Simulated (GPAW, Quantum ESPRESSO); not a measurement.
# O K-edge XANES of CSO (R3m)

Aim: the O K edge of CSO (R3m) by two routes, a Lanczos recursion (XSpectra) and a sum over empty bands (GPAW), to see which features are robust.

Calculated with Quantum ESPRESSO 7.5; core-hole supercells, plane-wave PAW LDA (first program; GPAW 26.7.0 follows as the second).

## 1. The starting structure

The structure is trigonal, space group R3m (No. 160). The conventional cell has a = 6.588 Å, b = 6.588 Å, c = 6.071 Å, α = 90.00°, β = 90.00°, γ = 120.00°. Nearest to S lie 1 C at 1.56 Å. O has 1 C at 1.18 Å nearest. Nearest to C lie 1 O at 1.18 Å and 1 S at 1.56 Å. Farther neighbours and most contacts between anions are not listed.

## 2. Ground state of the crystal (Quantum ESPRESSO)

A plain self-consistent run shows whether there is a gap, which decides the set-up of the core-hole run.

File scf.in:

```
&control
   calculation='scf', prefix='x', pseudo_dir='../pp', outdir='tmp', tprnfor=.true.
/
&system
   ibrav=0, nat=3, ntyp=3, nbnd=12
   ecutwfc=50, ecutrho=400
   occupations='smearing', smearing='mv', degauss=0.015
/
&electrons
   conv_thr=3.0e-08, electron_maxstep=120
   mixing_beta=0.5
/
ATOMIC_SPECIES
S 1.0 S.lda-nl-kjpaw.UPF
O3 1.0 O.lda-n-kjpaw.UPF
C 1.0 C.lda-n-kjpaw.UPF
CELL_PARAMETERS angstrom
  3.29398903 1.90178545 2.02351958
  -3.29398903 1.90178545 2.02351958
  0.00000000 -3.80357090 2.02351958
ATOMIC_POSITIONS crystal
S    0.54100400 0.54100400 0.54100400
O3   0.99149300 0.99149300 0.99149300
C    0.79770300 0.79770300 0.79770300
K_POINTS automatic
7 7 7 0 0 0
```

File S.lda-nl-kjpaw.ld1.in:

```
&input
   title='S', zed=16., rel=1, iswitch=3, dft='PZ',
   config='[Ne] 3s2 3p4 3d-1'
/
&inputp
   file_pseudopw='S.lda-nl-kjpaw.UPF', author='',
   lpaw=.true.,
   pseudotype=3,
   lloc=2,
   which_augfun='PSQ',
   rmatch_augfun_nc=.true.,
   nlcc=.true.,
   new_core_ps=.true.,
   rcore=1.5,
   tm=.true.,
   lgipaw_reconstruction=.true., use_paw_as_gipaw=.true.
/
5
3S  1  0  2.00  0.00  1.50  1.70  0.0
3S  1  0  0.00  6.00  1.50  1.70  0.0
3P  2  1  4.00  0.00  1.50  1.70  0.0
3P  2  1  0.00  3.00  1.50  1.70  0.0
3D  3  2  0.00  1.50  1.60  1.60  0.0
```

File O.lda-n-kjpaw.ld1.in:

```
&input
   title='O', zed=8., rel=1, iswitch=3, dft='PZ',
   config='[He] 2s2 2p4'
/
&inputp
   file_pseudopw='O.lda-n-kjpaw.UPF', author='',
   lpaw=.true.,
   pseudotype=3,
   lloc=-1,
   rcloc=1.1,
   which_augfun='PSQ',
   rmatch_augfun_nc=.true.,
   nlcc=.true.,
   new_core_ps=.true.,
   rcore=0.7,
   tm=.true.,
   lgipaw_reconstruction=.true., use_paw_as_gipaw=.true.
/
4
2S  1  0  2.00  0.00  1.00  1.30  0.0
2S  1  0  0.00  1.00  1.00  1.30  0.0
2P  2  1  4.00  0.00  0.90  1.35  0.0
2P  2  1  0.00  0.05  0.90  1.35  0.0
```

File C.lda-n-kjpaw.ld1.in:

```
&input
   title='C', zed=6., rel=1, iswitch=3, dft='PZ',
   config='[He] 2s2 2p2'
/
&inputp
   file_pseudopw='C.lda-n-kjpaw.UPF', author='',
   lpaw=.true.,
   pseudotype=3,
   lloc=-1,
   rcloc=0.9,
   which_augfun='PSQ',
   rmatch_augfun_nc=.true.,
   nlcc=.true.,
   new_core_ps=.true.,
   rcore=0.7,
   tm=.true.,
   lgipaw_reconstruction=.true., use_paw_as_gipaw=.true.
/
4
2S  1  0  2.00  0.00  1.00  1.20  0.0
2S  1  0  0.00  3.00  1.00  1.20  0.0
2P  2  1  2.00  0.00  0.90  1.40  0.0
2P  2  1  0.00  0.05  0.90  1.40  0.0
```

Command:

```sh
> OMP_NUM_THREADS=1 mpirun --oversubscribe --bind-to none -np 4 pw.x -nk 4 -in scf.in > scf.out
```

Output:

```text
     [... banner and references ...]
using ibrav=0 with symmetry is DISCOURAGED, use correct ibrav instead

     G-vector sticks info
     --------------------

     Using Slab Decomposition

     bravais-lattice index     =            0
     lattice parameter (alat)  =       8.1416  a.u.
     unit-cell volume          =     513.2618 (a.u.)^3
     number of atoms/cell      =            3
     number of atomic types    =            3
     number of electrons       =        16.00
     number of Kohn-Sham states=           12
     kinetic-energy cutoff     =      50.0000  Ry
     charge density cutoff     =     400.0000  Ry
     scf convergence threshold =      3.0E-08
     mixing beta               =       0.5000
     number of iterations used =            8  plain     mixing
     Exchange-correlation= SLA  PZ   NOGX NOGC
                           (   1   1   0   0   0   0   0)

     celldm(1)=   8.141580  celldm(2)=   0.000000  celldm(3)=   0.000000
     celldm(4)=   0.000000  celldm(5)=   0.000000  celldm(6)=   0.000000

     crystal axes: (cart. coord. in units of alat)
               a(1) = (   0.764561   0.441420   0.469675 )
               a(2) = (  -0.764561   0.441420   0.469675 )
               a(3) = (   0.000000  -0.882839   0.469675 )

     reciprocal axes: (cart. coord. in units 2 pi/alat)
               b(1) = (  0.653970  0.377570  0.709710 )
               b(2) = ( -0.653970  0.377570  0.709710 )
               b(3) = (  0.000000 -0.755139  0.709710 )

     ../pp/S.lda-nl-kjpaw.UPF
     Pseudo is Projector augmented-wave + core cor, Zval =  6.0
     Shape of augmentation charge: PSQ
     Using radial grid of 1151 points,  4 beta functions with:
                l(1) =   0
                l(2) =   0
                l(3) =   1
                l(4) =   1
     Q(r) pseudized with 0 coefficients

     ../pp/O.lda-n-kjpaw.UPF
     Pseudo is Projector augmented-wave + core cor, Zval =  6.0
     Shape of augmentation charge: PSQ
     Using radial grid of 1095 points,  4 beta functions with:
                l(1) =   0
[...]
Q(r) pseudized with 0 coefficients

     ../pp/C.lda-n-kjpaw.UPF
     Pseudo is Projector augmented-wave + core cor, Zval =  4.0
     Shape of augmentation charge: PSQ
     Using radial grid of 1073 points,  4 beta functions with:
[...]
l(2) =   0
                l(3) =   1
                l(4) =   1
     Q(r) pseudized with 0 coefficients

     atomic species   valence    mass     pseudopotential
     S                 6.00     1.00000     S ( 1.00)
     O3                6.00     1.00000     O ( 1.00)
     C                 4.00     1.00000     C ( 1.00)

      6 Sym. Ops. (no inversion) found

   Cartesian axes

     site n.     atom                  positions (alat units)
         1        S      tau(   1) = (   0.0000000  -0.0000000   0.7622884  )
         2        O3     tau(   2) = (  -0.0000000   0.0000000   1.3970388  )
         3        C      tau(   3) = (  -0.0000000  -0.0000000   1.1239838  )

     number of k points=    44  Marzari-Vanderbilt smearing, width (Ry)=  0.0150
                       cart. coord. in units 2pi/alat
        k(    1) = (   0.0000000   0.0000000   0.0000000), wk =   0.0058309
        k(    2) = (   0.0000000  -0.1078770   0.1013872), wk =   0.0349854
        k(    3) = (   0.0000000  -0.2157541   0.2027744), wk =   0.0349854
        k(    4) = (   0.0000000  -0.3236311   0.3041616), wk =   0.0349854
        k(    5) = (  -0.0934243  -0.0539385   0.2027744), wk =   0.0349854
[...]
k(   42) = (   0.4671213   0.2696926  -0.4055488), wk =   0.0349854
        k(   43) = (   0.0000000  -0.0000000   0.9124848), wk =   0.0116618
        k(   44) = (   0.0000000   0.6472623   0.3041616), wk =   0.0349854

     Dense  grid:    69313 G-vectors     FFT dimensions: (  54,  54,  54)

[...]
-22.8939 -15.2348  -8.2071  -6.2107  -6.1322  -6.0508  -2.1747  -2.0853
     2.9088   2.9270   3.6992   6.5207

          k = 0.0000-0.2158 0.2028 (  3072 PWs)   bands (ev):

   -22.8902 -15.2300  -8.0507  -6.4462  -6.1540  -6.1378  -2.3096  -2.0265
     2.9638   3.1637   4.5217   6.4799

          k = 0.0000-0.3236 0.3042 (  3071 PWs)   bands (ev):

   -22.8872 -15.2261  -7.8851  -6.6831  -6.2230  -6.1421  -2.4105  -1.9784
     3.0074   3.3994   5.4809   6.4237

          k =-0.0934-0.0539 0.2028 (  3057 PWs)   bands (ev):

   -22.8920 -15.2373  -8.0523  -6.3226  -6.2124  -6.1381  -2.2019  -2.0979
     2.9851   3.1717   4.0262   6.5616

          k =-0.0934-0.1618 0.3042 (  3069 PWs)   bands (ev):

[...]
k =-0.0934-0.2697 0.4055 (  3067 PWs)   bands (ev):

[...]
k =-0.0934 0.3776-0.2028 (  3070 PWs)   bands (ev):

[...]
k =-0.0934 0.2697-0.1014 (  3053 PWs)   bands (ev):

[...]
k =-0.0934 0.1618-0.0000 (  3046 PWs)   bands (ev):

[...]
k =-0.1868-0.1079 0.4055 (  3066 PWs)   bands (ev):

[...]
k =-0.1868-0.2158 0.5069 (  3064 PWs)   bands (ev):

[...]
k =-0.1868 0.4315-0.1014 (  3071 PWs)   bands (ev):

[...]
k =-0.1868 0.3236 0.0000 (  3070 PWs)   bands (ev):

[...]
k =-0.2803 0.4854-0.0000 (  3078 PWs)   bands (ev):

[...]
k =-0.0000 0.0000 0.3042 (  3063 PWs)   bands (ev):

[...]
k =-0.0000 0.4315-0.1014 (  3051 PWs)   bands (ev):

[...]
k =-0.0000 0.3236 0.0000 (  3061 PWs)   bands (ev):

[...]
k =-0.0000 0.2158 0.1014 (  3042 PWs)   bands (ev):

[...]
k =-0.0934 0.4854-0.0000 (  3064 PWs)   bands (ev):

[...]
k =-0.0934 0.3776 0.1014 (  3069 PWs)   bands (ev):

[...]
k =-0.1868-0.1079 0.7097 (  3069 PWs)   bands (ev):

[...]
k = 0.3737 0.2158-0.5069 (  3072 PWs)   bands (ev):

[...]
k = 0.3737 0.1079-0.4055 (  3071 PWs)   bands (ev):

[...]
k = 0.2803 0.1618-0.3042 (  3061 PWs)   bands (ev):

[...]
k =-0.0000-0.1079 0.7097 (  3060 PWs)   bands (ev):

[...]
k =-0.0000 0.4315 0.2028 (  3058 PWs)   bands (ev):

[...]
k =-0.0934-0.0539 0.8111 (  3065 PWs)   bands (ev):

[...]
k =-0.0934 0.5933 0.2028 (  3065 PWs)   bands (ev):

[...]
k =-0.0934 0.4854 0.3042 (  3067 PWs)   bands (ev):

[...]
k = 0.4671 0.2697-0.4055 (  3068 PWs)   bands (ev):

   -22.8772 -15.1692  -7.9437  -6.4968  -6.4910  -6.3509  -2.4178  -2.3531
     3.4645   3.6134   5.6347   6.8022

          k = 0.0000-0.0000 0.9125 (  3056 PWs)   bands (ev):

   -22.8752 -15.1509  -8.0857  -6.4748  -6.4748  -6.2976  -2.3945  -2.3945
     3.4663   3.4663   5.2597   7.3748

          k = 0.0000 0.6473 0.3042 (  3071 PWs)   bands (ev):

   -22.8751 -15.1566  -7.9601  -6.4786  -6.4547  -6.4423  -2.4652  -2.4292
     3.5837   3.6202   5.5145   7.1728

     the Fermi energy is     0.8276 ev

!    total energy              =    -122.27799818 Ry
     total all-electron energy =     -1021.159938 Ry
     estimated scf accuracy    <          3.3E-09 Ry
     smearing contrib. (-TS)   =      -0.00000000 Ry
     internal energy E=F+TS    =    -122.27799818 Ry

     The total energy is F=E-TS. E is the sum of the following terms:
     one-electron contribution =     -41.82874152 Ry
     hartree contribution      =      26.19321104 Ry
     xc contribution           =     -16.62088021 Ry
     ewald contribution        =     -31.97243462 Ry
     one-center paw contrib.   =     -58.04915287 Ry

     convergence has been achieved in  10 iterations

     negative rho (up, down):  7.984E-04 0.000E+00

     Forces acting on atoms (cartesian axes, Ry/au):

     atom    1 type  1   force =     0.00000000    0.00000000    0.00569295
     atom    2 type  2   force =    -0.00000000    0.00000000   -0.03557872
     atom    3 type  3   force =     0.00000000    0.00000000    0.02988577

     Total force =     0.046813     Total SCF correction =     0.000094

     XML data file, charge density, pseudopotentials, collected wavefunctions

=------------------------------------------------------------------------------=
   JOB DONE.
=------------------------------------------------------------------------------=
```

Elapsed: 7.1 s, on 4 MPI ranks of Arm Neoverse V2, shared host; peak memory 0.09 GiB; 28 s of CPU time.

Absorbing atoms carry a label of their own (element plus a letter or digit), as the spectrum program needs them as separate species.

The mesh shows a gap of 4.78 eV, so the hole is first treated in a charged cell, without the excited electron.

## 3. Spectrum without a core hole, O atom 2 (Quantum ESPRESSO)

Without a hole the spectrum is the empty density of states of the right symmetry on the absorber, weighted by matrix elements. It needs only the small cell and serves as the baseline.

The absorber has 1 C at 1.18 Å (terminal, site symmetry 3m).

File xspectra.in:

```
&input_xspectra
   calculation='xanes_dipole', edge='K'
   prefix='x', outdir='tmp', xiabs=2, xe0=0.4113
   xonly_plot=.false., x_save_file='xanes.sav'
   xniter=3000, xcheck_conv=20, xerror=0.005
   xcoordcrys=.false., xepsilon(1)=1, xepsilon(2)=0, xepsilon(3)=0
/
&plot
   xnepoint=413, xemin=-10, xemax=45, terminator=.true., cut_occ_states=.true.
   xgamma=0.4
/
&pseudos
   filecore='../O.wfc'
/
&cut_occ
   cut_desmooth=0.1, cut_stepl=0.05, cut_stepu=0.05, cut_ierror=1e-5
/
6 6 6 0 0 0
```

Command:

```sh
> OMP_NUM_THREADS=1 mpirun --oversubscribe --bind-to none -np 4 xspectra.x -nk 4 -in xspectra.in > xspectra.out
```

Output:

```text
     [... banner and references ...]
Reading input_file

     calculation: xanes_dipole

     xepsilon  [cartesian coordinates]:   1.000000   0.000000   0.000000

     xonly_plot: FALSE
        => complete calculation: Lanczos + spectrum plot

     filecore (core-wavefunction file): ../O.wfc

     main plot parameters:
        cut_occ_states: TRUE
        gamma_mode:  constant
        -> using xgamma [eV]:  0.40
        xemin [eV]: -10.00
        xemax [eV]:  45.00
        xnepoint:  413
        xe0 [eV]:   0.411300 (energy zero read in input file)

[...]
Results of STEP 1 successfully written in x_save_file
     x_save_file name:
     ->  xanes.sav
     x_save_file version:  2

     ... End STEP 1 ...

     ... Begin STEP 2 ...

     The spectrum is calculated using the following parameters:
        xe0 [eV]:    0.4113
        the occupied states are elimintate from the spectrum
        xemin [eV]: -10.00
        xemax [eV]:  45.00
        xnepoint:  413
        constant broadening parameter [eV]:    0.400
        Core level energy [eV]:  -543.1
         (from electron binding energy of neutral atoms in X-ray data booklet)

     Cross-section successfully written in xanes.dat

     ... End STEP 2 ...

                                END JOB XSpectra
```

The job ended after 48 s (4 MPI ranks; peak memory 0.08 GiB; 3.2 min of CPU time).

The O K spectrum, O atom 2, no core hole (energy from the lowest empty level; intensity scaled to a mean of 1 over the first 20 eV; the points at xe0, where the cut of filled states can leave a spike, are interpolated; polarised curves are means over the symmetry-equivalent atoms):

| E (eV) | isotropic | ε ⊥ c | ε ∥ c |
| --- | --- | --- | --- |
| -2.00 | 0.19 | 0.27 | 0.04 |
| -1.25 | 0.39 | 0.56 | 0.05 |
| -0.50 | 1.18 | 1.73 | 0.07 |
| 0.25 | 4.86 | 7.22 | 0.14 |
| 1.00 | 2.30 | 3.33 | 0.22 |
| 1.75 | 0.80 | 0.95 | 0.51 |
| 2.50 | 0.76 | 0.52 | 1.23 |
| 3.25 | 0.78 | 0.48 | 1.39 |
| 4.00 | 0.71 | 0.60 | 0.91 |
| 4.75 | 0.77 | 0.79 | 0.72 |
| 5.50 | 0.76 | 0.76 | 0.77 |
| 6.25 | 0.59 | 0.42 | 0.91 |
| 7.00 | 0.47 | 0.40 | 0.62 |
| 7.75 | 0.65 | 0.57 | 0.82 |
| 8.50 | 0.76 | 0.66 | 0.97 |
| 9.25 | 0.72 | 0.60 | 0.95 |
| 10.00 | 0.79 | 0.64 | 1.10 |
| 10.75 | 0.77 | 0.72 | 0.88 |
| 11.50 | 0.93 | 0.90 | 0.98 |
| 12.25 | 1.24 | 1.10 | 1.52 |
| 13.00 | 1.05 | 0.87 | 1.43 |
| 13.75 | 0.89 | 0.74 | 1.18 |
| 14.50 | 0.99 | 0.78 | 1.40 |
| 15.25 | 1.06 | 0.89 | 1.42 |
| 16.00 | 0.89 | 0.68 | 1.32 |
| 16.75 | 0.75 | 0.49 | 1.25 |
| 17.50 | 0.70 | 0.46 | 1.18 |
| 18.25 | 0.82 | 0.58 | 1.30 |
| 19.00 | 0.82 | 0.61 | 1.25 |
| 19.75 | 0.78 | 0.64 | 1.07 |
| 20.50 | 0.78 | 0.62 | 1.09 |
| 21.25 | 0.83 | 0.63 | 1.23 |
| 22.00 | 0.77 | 0.64 | 1.02 |
| 22.75 | 0.78 | 0.64 | 1.05 |
| 23.50 | 0.81 | 0.72 | 0.98 |
| 24.25 | 0.69 | 0.67 | 0.71 |
| 25.00 | 0.68 | 0.63 | 0.79 |
| 25.75 | 0.69 | 0.54 | 0.97 |
| 26.50 | 0.74 | 0.64 | 0.94 |
| 27.25 | 0.86 | 0.78 | 1.01 |
| 28.00 | 1.02 | 0.86 | 1.34 |
| 28.75 | 1.01 | 0.79 | 1.44 |
| 29.50 | 0.78 | 0.60 | 1.12 |
| 30.25 | 0.78 | 0.65 | 1.05 |
| 31.00 | 0.62 | 0.58 | 0.71 |
| 31.75 | 0.56 | 0.48 | 0.73 |

Main maxima below 24 eV (height): 0.4 eV (5.05), 3.6 eV (0.89), 5.1 eV (0.86), 12.4 eV (1.30), 15.0 eV (1.13) and 21.4 eV (0.85). A K edge sees empty p states on the absorber.

## 4. Another broadening

The final state's lifetime shortens with energy, so measured features broaden above the edge; the saved Lanczos coefficients are redrawn with a width that grows.

File xspectra_plot.in:

```
&input_xspectra
   calculation='xanes_dipole', edge='K'
   prefix='x', outdir='tmp', xiabs=2, xe0=0.4113
   xonly_plot=.true., x_save_file='xanes.sav'
   xniter=3000, xcheck_conv=20, xerror=0.005
   xcoordcrys=.false., xepsilon(1)=1, xepsilon(2)=0, xepsilon(3)=0
/
&plot
   xnepoint=413, xemin=-10, xemax=45, terminator=.true., cut_occ_states=.true.
   gamma_mode='variable', gamma_energy(1)=4, gamma_energy(2)=25, gamma_value(1)=0.3, gamma_value(2)=2.5
/
&pseudos
   filecore='../O.wfc'
/
&cut_occ
   cut_desmooth=0.1, cut_stepl=0.05, cut_stepu=0.05, cut_ierror=1e-5
/
6 6 6 0 0 0
```

Command:

```sh
> OMP_NUM_THREADS=1 xspectra.x -in xspectra_plot.in > xspectra_plot.out
```

Output:

```text
     [... banner and references ...]
Reading input_file
     -------------------------------------------------------------------------

     calculation: xanes_dipole

     xonly_plot: TRUE
        => only the spectrum plot

     main plot parameters:
        cut_occ_states: TRUE
        gamma_mode:  variable
        -> first, constant up to point ( 4.00, 0.30) [eV]
        -> then, linear up to point (25.00, 2.50) [eV]
        -> finally, constant up to xemax
        xemin [eV]: -10.00
        xemax [eV]:  45.00
        xnepoint:  413
[...]
xemin [eV]: -10.00
        xemax [eV]:  45.00
        xnepoint:  413
        energy-dependent broadening parameter:
         -> first, constant up to point ( 4.00, 0.30) [eV]
         -> then, linear up to point (25.00, 2.50) [eV]
         -> finally, constant up to xemax
        Core level energy [eV]:  -543.1
         (from electron binding energy of neutral atoms in X-ray data booklet)

     Cross-section successfully written in xanes.dat

     -------------------------------------------------------------------------
                                END JOB XSpectra
     -------------------------------------------------------------------------
[key lines of the parts left out:]
Fermi level [eV]:  -1.9784
```

Run time: 5 s. Hardware: 1 MPI rank; peak memory 0.05 GiB.

With a Lorentzian half width 0.3 eV up to 4 eV, rising linearly to 2.5 eV at 25 eV (counted from xe0, 2.4 eV below the zero used here), the maxima are 0.3 eV (6.01), 3.5 eV (0.85) and 12.4 eV (0.95).

## 5. Supercell without a hole, the energy reference (Quantum ESPRESSO)

The photon energy needs a difference of total energies, so the cell and mesh of the coming hole run are first run without a hole.

File scf.in:

```
&control
   calculation='scf', prefix='x', pseudo_dir='../pp', outdir='tmp', tprnfor=.true.
/
&system
   ibrav=0, nat=6, ntyp=3, nbnd=20
   ecutwfc=50, ecutrho=400
   occupations='fixed'
/
&electrons
   conv_thr=6.0e-08, electron_maxstep=120
   mixing_beta=0.5
/
ATOMIC_SPECIES
S 1.0 S.lda-nl-kjpaw.UPF
O 1.0 O.lda-n-kjpaw.UPF
C 1.0 C.lda-n-kjpaw.UPF
CELL_PARAMETERS angstrom
  0.00000000 -3.80357090 -4.04703916
  3.29398903 -1.90178545 4.04703916
  -3.29398903 -1.90178545 4.04703916
ATOMIC_POSITIONS crystal
S    0.72949800 0.27050200 0.27050200
S    0.22949800 0.77050200 0.77050200
O    0.50425350 0.49574650 0.49574650
O    0.00425350 0.99574650 0.99574650
C    0.60114850 0.39885150 0.39885150
C    0.10114850 0.89885150 0.89885150
K_POINTS automatic
4 4 4 0 0 0
```

Command:

```sh
> OMP_NUM_THREADS=1 mpirun --oversubscribe --bind-to none -np 4 pw.x -nk 4 -in scf.in > scf.out
```

Output:

```text
     [... banner and references ...]
[banner, memory and clock lines left out]
Found identity + (  0.5000  0.5000  0.5000) symmetry
     This is a supercell, fractional translations are disabled
     using ibrav=0 with symmetry is DISCOURAGED, use correct ibrav instead

     G-vector sticks info

     bravais-lattice index     =            0
     lattice parameter (alat)  =      10.4953  a.u.
     unit-cell volume          =    1026.5236 (a.u.)^3
     number of atoms/cell      =            6
[...]
atom    1 type  1   force =     0.00000000   -0.00000000    0.00564278
     atom    2 type  1   force =     0.00000000    0.00000000    0.00563316
     atom    3 type  2   force =    -0.00000000   -0.00000000   -0.03556802
     atom    4 type  2   force =    -0.00000000    0.00000000   -0.03555767
     atom    5 type  3   force =     0.00000000   -0.00000000    0.02991751
     atom    6 type  3   force =    -0.00000000    0.00000000    0.02993225

     Total force =     0.066212     Total SCF correction =     0.000165

     XML data file, charge density, pseudopotentials, collected wavefunctions
[key lines of the parts left out:]
!    total energy              =    -244.55599185 Ry
convergence has been achieved in  11 iterations
```

Run time: 10 s. Hardware: 4 MPI ranks; peak memory 0.15 GiB; 40 s of CPU time.

Reference energy: -27787.177 eV with the cores included.

[end of part 1 of 5]

[Banner, clock and machine lines of the logs are left out without a mark of their own.]

[Logs are printed without paths, hosts, clocks, repeated set-up lines and the standing remarks that a program may print on its own settings, such as how far it seeks lower states.]

[Hosts, paths, dates, database ids (printed as entryN), source tags and the programs' standing remarks are cut or masked in the printed files.]

[Lists of maxima count a maximum above −3 eV only where it reaches 4 % of the highest in the window and stands out from its surroundings by 2 % of it (1.5 % where it reaches 55 %); shoulders and weaker maxima are passed over, and of the rest the first, up to two pre-edge ones and the few strongest are named.]
